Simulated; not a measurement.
# IrCl3 monolayer in a perpendicular field

Wanted: the out-of-plane response of the IrCl3 monolayer. A positive field points along +c.

Method: plane-wave DFT, PBE-D3(BJ), built-in PAW.

This is a report of a sequence of runs, with most program output left out.

**1. Set-up**

The cell holds 8 atoms: 6 Cl and 2 Ir. Cell: a = 6.028 Å, b = 6.028 Å, c = 36.449 Å, α = 90.0°, β = 90.0°, γ = 120.0°. Vacuum lies along c.

**2. Relaxing the slab**

The starting cell is a guess, so the in-plane lattice and the atoms are relaxed first, with the slab cut off from its images along the normal.

Input file input.yaml:

```yaml
crystal:
  lattice:
    - [6.02825, 0.0, 0.0]
    - [-3.014125, 5.2206176404, 0.0]
    - [0.0, 0.0, 36.448882002]
  atoms:
    - { symbol: Cl, position: [0.64, 0.0, 0.4622912714] }
    - { symbol: Cl, position: [0.0, 0.64, 0.4622912714] }
    - { symbol: Cl, position: [0.36, 0.36, 0.4622912714] }
    - { symbol: Ir, position: [0.3333333333, 0.6666666667, 0.5] }
    - { symbol: Ir, position: [0.6666666667, 0.3333333333, 0.5] }
    - { symbol: Cl, position: [0.36, 0.0, 0.5377087286] }
    - { symbol: Cl, position: [0.0, 0.36, 0.5377087286] }
    - { symbol: Cl, position: [0.64, 0.64, 0.5377087286] }
  periodic: [true, true, false]
kpoints:
  mp_grid: { grid: [6, 6, 1] }
hamiltonian:
  xc: pbe
  dispersion: d3bj
scf:
  occupations: { method: fermi_dirac, width: 0.05 }
  convergence: { dr2_threshold: 1.0e-09 }
relax:
  f_tol: 0.004
  max_steps: 90
  cell: {}
output:
  write_potential: true
  write_density: true
  volumetric_format: npy
```

Launch:

```sh
$ dft run input.yaml --threads 2 --pin off --max-ram 3072MiB --backend cpu --events-out ev --progress --plain --runs-dir out
```

Wall time 44 s (2 threads of Intel Xeon Platinum 8559C (Emerald Rapids), shared host); peak memory 1.5 GiB.

The steps of the relaxation:

```csv
step,energy less that of the first step (eV),largest force component (eV/Å),volume (Å³)
1,0.0000,0.3793,1147.09
2,-0.0580,0.2597,1154.96
3,-0.1025,0.0349,1160.98
4,-0.1030,0.0019,1161.02
5*,-0.1032,0.0019,1161.02
```

Relaxation steps marked * repeat the geometry before them on a plane-wave basis chosen anew for their cell, so energy and pressure can jump there.

Forces are held to the 12 operations that the run works with; a distortion that breaks them can't arise in this run.

```csv
cell as run,before,after,change
a (Å),6.028,6.065,+0.6 %
b (Å),6.028,6.065,+0.6 %
```

The atoms that moved most (Å, along periodic axes as changes of fractional coordinates times the final cell, across vacuum about the mean position):

```csv
atom,dx,dy,dz,length
Cl2,-0.027,0.046,0.075,0.092
Cl3,-0.027,-0.046,0.075,0.092
Cl1,0.053,0.000,0.075,0.092
Cl8,0.027,0.046,-0.075,0.092
Cl7,0.027,-0.046,-0.075,0.092
Cl6,-0.053,0.000,-0.075,0.092
```

The relaxed structure:

```cif
data_structure
_symmetry_space_group_name_H-M 'P 1'
_symmetry_Int_Tables_number 1
_cell_length_a 6.0647
_cell_length_b 6.0647
_cell_length_c 36.4489
_cell_angle_alpha 90.000
_cell_angle_beta 90.000
_cell_angle_gamma 120.000
_cell_volume 1161.02
loop_
_atom_site_label
_atom_site_type_symbol
_atom_site_fract_x
_atom_site_fract_y
_atom_site_fract_z
_atom_site_occupancy
Cl1 Cl 0.64881 0.00000 0.46436 1
Cl2 Cl 0.00000 0.64881 0.46436 1
Cl3 Cl 0.35119 0.35119 0.46436 1
Ir4 Ir 0.33333 0.66667 0.50000 1
Ir5 Ir 0.66667 0.33333 0.50000 1
Cl6 Cl 0.35119 0.00000 0.53564 1
Cl7 Cl 0.00000 0.35119 0.53564 1
Cl8 Cl 0.64881 0.64881 0.53564 1
```

This step gave:

* gap on the k-mesh: 2.081 eV

The lattice constant a goes from 6.028 to 6.065 Å.

**3. Single point, field 0**

A sawtooth potential applies the field, turning back in the middle of the vacuum. With the dipole correction the typed value is the field outside the slab. The induced dipole is small, so the SCF threshold is tight.

The cell differs from the one that the last finished run ended in (c 36.449 → 20.598 Å).

Input file input.yaml:

```yaml
crystal:
  lattice:
    - [6.0647378629, 0.0, 0.0]
    - [-3.0323689315, 5.2522170566, 0.0]
    - [0.0, 0.0, 20.5983155421]
  atoms:
    - { symbol: Cl, position: [0.648807892, 0.0, 0.4369289315] }
    - { symbol: Cl, position: [0.0, 0.648807892, 0.4369289315] }
    - { symbol: Cl, position: [0.351192108, 0.351192108, 0.4369289315] }
    - { symbol: Ir, position: [0.3333333333, 0.6666666667, 0.5] }
    - { symbol: Ir, position: [0.6666666667, 0.3333333333, 0.5] }
    - { symbol: Cl, position: [0.351192108, 0.0, 0.5630710685] }
    - { symbol: Cl, position: [0.0, 0.351192108, 0.5630710685] }
    - { symbol: Cl, position: [0.648807892, 0.648807892, 0.5630710685] }
kpoints:
  mp_grid: { grid: [12, 12, 1] }
  band_path:
    path: [[0, 0, 0], [0.5, 0, 0], [0.33333333, 0.33333333, 0], [0, 0, 0]]
    npoints: 16
hamiltonian:
  xc: pbe
  dispersion: d3bj
scf:
  occupations: { method: fermi_dirac, width: 0.02585 }
  convergence: { dr2_threshold: 1.0e-10 }
efield:
  axis: 3
  dipole_correction: true
  ramp_position: 0.97
  ramp_width: 0.06
  amplitude: 0
output:
  dos: { projected: true, e_range: [-6, 5] }
  write_potential: true
  write_density: true
  volumetric_format: npy
  elf: true
```

Elapsed: 30 s, on 2 threads; peak memory 1.3 GiB; 60 s of CPU time.

Numbers from this step:

| Item | Value |
| --- | --- |
| gap on the k-mesh | 2.075 eV |
| dipole along the normal | 1.38e-6 e·Å |
| gap along the path | 2.072 eV |
| smallest direct gap along the path | 2.081 eV |
| ionisation energy, upper face | 6.140 eV |
| electron affinity, upper face | 4.068 eV |
| gap, the smaller of path and mesh | 2.072 eV |

Running mean over a fixed 2.7 Å (it still follows the layers) of the planar mean; the ramp of the sawtooth is left out. Electron's electrostatic potential energy less the Fermi level against z:

```csv
z (Å),electron's electrostatic potential energy less the Fermi level (eV)
2.86,5.11
3.29,5.11
3.72,5.11
4.01,5.11
4.43,5.11
4.86,5.11
5.29,5.11
5.72,5.10
6.01,5.09
6.44,5.03
6.87,4.77
7.30,3.76
7.72,1.95
8.15,0.0721
8.44,-1.09
8.87,-2.99
9.30,-4.89
9.73,-6.23
10.16,-6.77
10.44,-6.77
10.87,-6.23
11.30,-4.89
11.73,-2.99
12.16,-1.09
12.44,0.0721
12.87,1.95
13.30,3.76
13.73,4.77
14.16,5.03
14.59,5.09
14.88,5.10
15.31,5.11
15.73,5.11
16.16,5.11
16.59,5.11
16.88,5.11
17.31,5.11
17.74,5.11
```

The density of states has structure finer than the step of the table below, so its rows give means over 0.25 eV, whole bins alone (the curve runs from -6 to 3.04 eV). Peaks (eV: height): -5.640: 25.0, -1.700: 42.3, -1.090: 59.6, 1.060: 64.8, 1.140: 50.0, 1.250: 24.1, 1.330: 24.9.

Table of density of states by energy, zero at the Fermi level of the run, which the smearing sets inside the gap; means over each step:

```csv
energy (eV),density of states (states/eV a cell)
-5.75,10.1
-5.50,5.92
-5.25,3.89
-5.00,8.03
-4.75,6.07
-4.50,4.53
-4.25,7.35
-4.00,9.84
-3.75,7.95
-3.50,10.1
-3.25,9.91
-3.00,4.19
-2.75,0
-2.50,0
-2.25,1.75
-2.00,5.80
-1.75,11.8
-1.50,5.95
-1.25,7.89
-1.00,11.6
-0.75,0
-0.50,0
-0.25,0
0.00,0
0.25,0
0.50,0
0.75,0
1.00,11.0
1.25,18.9
1.50,2.02
1.75,0
```

Projected DOS per atom over height of the atomic layer and energy from the Fermi level. Layers: Cl3 Ir2 Cl3 from below.

Ten even steps from '0' (0.0 states/eV) to '9' (4.9 states/eV), each cell a mean:
```
000
000
000
000
292
000
000
000
000
000
191
161
040
000
000
303
212
212
111
111
111
212
```
Columns: height of the atomic layer (Å) from 9 to 11.6; rows upwards: energy from the Fermi level (eV) from -5.96 to 3.04.

The electronic bands at the labelled points (eV, zero at the Fermi level of the run, which the smearing sets inside the gap):

```csv
point,band 35,band 36,band 37,band 38,band 39,band 40,band 41,band 42
Γ,-1.70,-1.42,-1.14,-1.14,1.15,1.15,1.40,1.40
halfway,-1.57,-1.25,-1.17,-1.11,1.13,1.14,1.22,1.36
M,-1.64,-1.24,-1.07,-1.03,1.05,1.14,1.27,1.28
halfway,-1.65,-1.26,-1.08,-1.08,1.07,1.15,1.25,1.35
K,-1.63,-1.33,-1.10,-1.10,1.09,1.19,1.19,1.42
halfway,-1.55,-1.23,-1.16,-1.12,1.06,1.19,1.22,1.35
Γ,-1.70,-1.42,-1.14,-1.14,1.15,1.15,1.40,1.40
```

Electrostatic potential energy in the ca plane at fractional y = 0.333, with atoms of Cl and Ir within 0.2 Å of it. With pseudopotentials it is smooth inside the atoms' cores, unlike the true potential.

Ten even steps from '0' (-47 eV) to '9' (3 eV), each cell a mean:
```
99999999999999999999999986100389999999999999
99999999999999999999999887423699999999999999
99999999999999999999997656778999999999999999
99999999999999999999973001689999999999999999
99999999999999999999960000389999999999999999
99999999999999999999860000389999999999999999
99999999999999999999972001689999999999999999
99999999999999999998876546899999999999999999
99999999999999999985347888999999999999999999
99999999999999999961004899999999999999999999
99999999999999999950003899999999999999999999
99999999999999999972016899999999999999999999
99999999999999999987678999999999999999999999
99999999999999999999999999877899999999999999
99999999999999999999999997311589999999999999
99999999999999999999999996000389999999999999
```
Columns run along c (16.0 Å, from fractional 0.08 to 0.86 of the cell; values clipped at the 3rd and 97th percentile), rows up along a (6.1 Å). Atoms in or near the plane, at fractional coordinates: Cl at (0.44, 0.35), Ir at (0.50, 0.67), Cl at (0.56, 0.00).

ELF in the ca plane at fractional y = 0.333, with atoms of Cl and Ir within 0.2 Å of it. It is the smooth field of the valence electrons, not physical close to the nuclei.

Values, 9 rows by 16 columns, each cell a mean:
```
0.00 0.00 0.00 0.00 0.00 0.00 0.02 0.05 0.17 0.72 0.78 0.63 0.09 0.00 0.00 0.00
0.00 0.00 0.00 0.00 0.00 0.00 0.02 0.13 0.44 0.41 0.57 0.25 0.02 0.00 0.00 0.00
0.00 0.00 0.00 0.00 0.00 0.00 0.02 0.27 0.61 0.51 0.13 0.01 0.00 0.00 0.00 0.00
0.00 0.00 0.00 0.00 0.00 0.01 0.08 0.27 0.51 0.52 0.10 0.01 0.00 0.00 0.00 0.00
0.00 0.00 0.00 0.00 0.00 0.12 0.58 0.73 0.39 0.26 0.06 0.01 0.00 0.00 0.00 0.00
0.00 0.00 0.00 0.00 0.01 0.27 0.83 0.64 0.56 0.05 0.02 0.01 0.00 0.00 0.00 0.00
0.00 0.00 0.00 0.00 0.01 0.20 0.76 0.79 0.53 0.07 0.08 0.02 0.00 0.00 0.00 0.00
0.00 0.00 0.00 0.00 0.00 0.04 0.31 0.53 0.20 0.54 0.68 0.29 0.02 0.00 0.00 0.00
0.00 0.00 0.00 0.00 0.00 0.00 0.01 0.04 0.14 0.75 0.77 0.62 0.08 0.00 0.00 0.00
```
Columns run along c (16.0 Å, from fractional 0.08 to 0.86 of the cell), rows up along a (6.1 Å). Atoms in or near the plane, at fractional coordinates: Cl at (0.44, 0.35), Ir at (0.50, 0.67), Cl at (0.56, 0.00).

Valence density in the ca plane at fractional y = 0.333, with atoms of Cl and Ir within 0.2 Å of it. It is the smooth field of the valence electrons, not physical close to the nuclei.

Ten steps, logarithmic in the rise over the least value, from '0' (0.0 e/Å³) to '9' (8.6 e/Å³), each cell a mean:
```
00000000000000000000011135656641000000000000
00000000000000000000112234566431000000000000
00000000000000000001124554444310000000000000
00000000000000000001246887532100000000000000
00000000000000000001258999631000000000000000
00000000000000000001258999631000000000000000
00000000000000000011246897531000000000000000
00000000000000000123444565321000000000000000
00000000000000000245665432211000000000000000
00000000000000001356565321110000000000000000
00000000000000001356466321000000000000000000
00000000000000000246665311100000000000000000
00000000000000000134543211222100000000000000
00000000000000000012222123444310000000000000
00000000000000000000111124666531000000000000
00000000000000000000000135645641000000000000
```
Columns run along c (16.0 Å, from fractional 0.08 to 0.86 of the cell), rows up along a (6.1 Å). Atoms in or near the plane, at fractional coordinates: Cl at (0.44, 0.35), Ir at (0.50, 0.67), Cl at (0.56, 0.00).

The gap is 2.07 eV, with the valence edge 6.14 eV and the conduction edge 4.07 eV under the upper vacuum level. Spin-orbit coupling, left out in this run, matters for the bands of elements this heavy.

**4. Atoms held, field 0.1 V/Å**

input.yaml: that of step 3 with these lines changed.

```diff
@@ -30,5 +30,4 @@
   ramp_width: 0.06
-  amplitude: 0
+  amplitude: 0.1
 output:
-  dos: { projected: true, e_range: [-6, 5] }
   write_potential: true
@@ -36,2 +35 @@
   volumetric_format: npy
-  elf: true
```

The job ended after 30 s (2 threads; peak memory 1.2 GiB).

The dipole is 0.0712 e·Å, and the gap 2.072 eV.

**5. Atoms held, field -0.1 V/Å**

input.yaml: that of step 4 with these lines changed.

```diff
@@ -30,3 +30,3 @@
   ramp_width: 0.06
-  amplitude: 0.1
+  amplitude: -0.1
 output:
```

The job ended after 30 s (2 threads; peak memory 1.2 GiB; 59 s of CPU time).

The dipole is -0.0712 e·Å, and the gap 2.072 eV.

**6. Response, atoms held**

This step: plane-wave DFT, PBE-D3(BJ), built-in PAW; response to a field along the normal, atoms held.

The dipoles give the slope, and the difference of two potentials shows where the field is screened.

Numbers from this step:

```yaml
equivalent_conductor_thickness_p_eps_0ae: 4.046 Å
distance_between_the_outer_atoms: 2.598 Å
```

Table of dipole of the cell by applied field:

```csv
applied field (V/Å),dipole of the cell (e·Å)
-0.1000,-0.0712
0.0000,1.4e-6
0.1000,0.0712
```

Local field over the applied field, running mean. From the potentials at -0.1 and 0.1 V/Å; running mean over 2.5 Å. Table of local field over applied field by z:

```csv
z (Å),local field over applied field
4.01,1.000
4.43,1.000
4.86,0.999
5.29,0.997
5.72,0.991
6.15,0.976
6.58,0.941
7.01,0.869
7.44,0.755
7.87,0.616
8.30,0.465
8.73,0.329
9.15,0.224
9.58,0.155
10.01,0.118
10.59,0.118
11.01,0.155
11.44,0.224
11.87,0.329
12.30,0.465
12.73,0.616
13.16,0.755
13.59,0.869
14.02,0.941
14.45,0.976
14.88,0.991
15.31,0.997
15.73,0.999
16.16,1.000
16.59,1.000
```

Electrons, planar mean, per unit field. The induced electron density by z:

```csv
z (Å),induced electron density (e/Å³ per V/Å)
4.5,1.9e-6
5.0,6.4e-6
5.5,2.2e-5
6.0,7.3e-5
6.5,2.3e-4
7.0,6.7e-4
7.5,0.00177
8.0,0.00332
8.5,0.00256
9.0,0.00153
9.5,-2.2e-4
10.0,-5.0e-4
10.5,2.4e-4
11.0,6.1e-4
11.5,-0.00125
12.0,-0.00221
12.5,-0.00344
13.0,-0.00207
13.5,-8.3e-4
14.0,-2.9e-4
14.5,-9.2e-5
15.0,-2.8e-5
15.5,-8.3e-6
16.0,-2.4e-6
16.5,-6.8e-7
```

The smaller of the gaps on the path and on the k-mesh, counted as 0 under 0.03 eV. The gap stays at 2.07 eV for applied field from -0.1 to 0.1 V/Å.

By hand: between -0.1 and 0.1 V/Å the dipole changes by 0.1425 e·Å, a slope of 0.7123 e·Å²/V. A perfect conductor of thickness t has p = ε₀AEt, so t = 180.95 × 0.7123 / 31.853 = 4.05 Å (e/ε₀ = 180.95 V·Å, A in Å²).

The induced dipole is that of a conductor 4.05 Å thick.

**7. What came out**

- gap without field: 2.07 eV
- ionisation energy, upper face: 6.14 eV
- electron affinity, upper face: 4.07 eV
- equivalent conductor thickness, atoms held: 4.05 Å

In words: The induced dipole equals that of a perfect conductor 4.05 Å thick, while the outer atoms lie 2.60 Å apart; an out-of-plane ε follows only once a thickness t is chosen, by 1 − 1/ε = 4.05 Å / t. The gap stays within 0.01 eV of 2.07 eV over the fields run, up to 0.1 V/Å in size. Semilocal functionals give gaps that are too small, and excitons are not included. Spin-orbit coupling is left out, which matters for the bands of elements this heavy.

[Logs are printed without paths, hosts, clocks, repeated set-up lines and the standing remarks that a program may print on its own settings, such as how far it seeks lower states.]

[Hosts, paths, dates, database ids (printed as entryN), source tags and the programs' standing remarks are cut or masked in the printed files.]

[Maps of the electrostatic potential energy from the program leave out the sawtooth potential of an applied field or a dipole correction, so their vacuum need not be flat; planar profiles and work functions include it.]

[The density of states shown here was stored with 400 of the rows of the run's finer table, so its peaks can read low, often by over a quarter, or be missed, and its means over a window can be off by a tenth or more.]
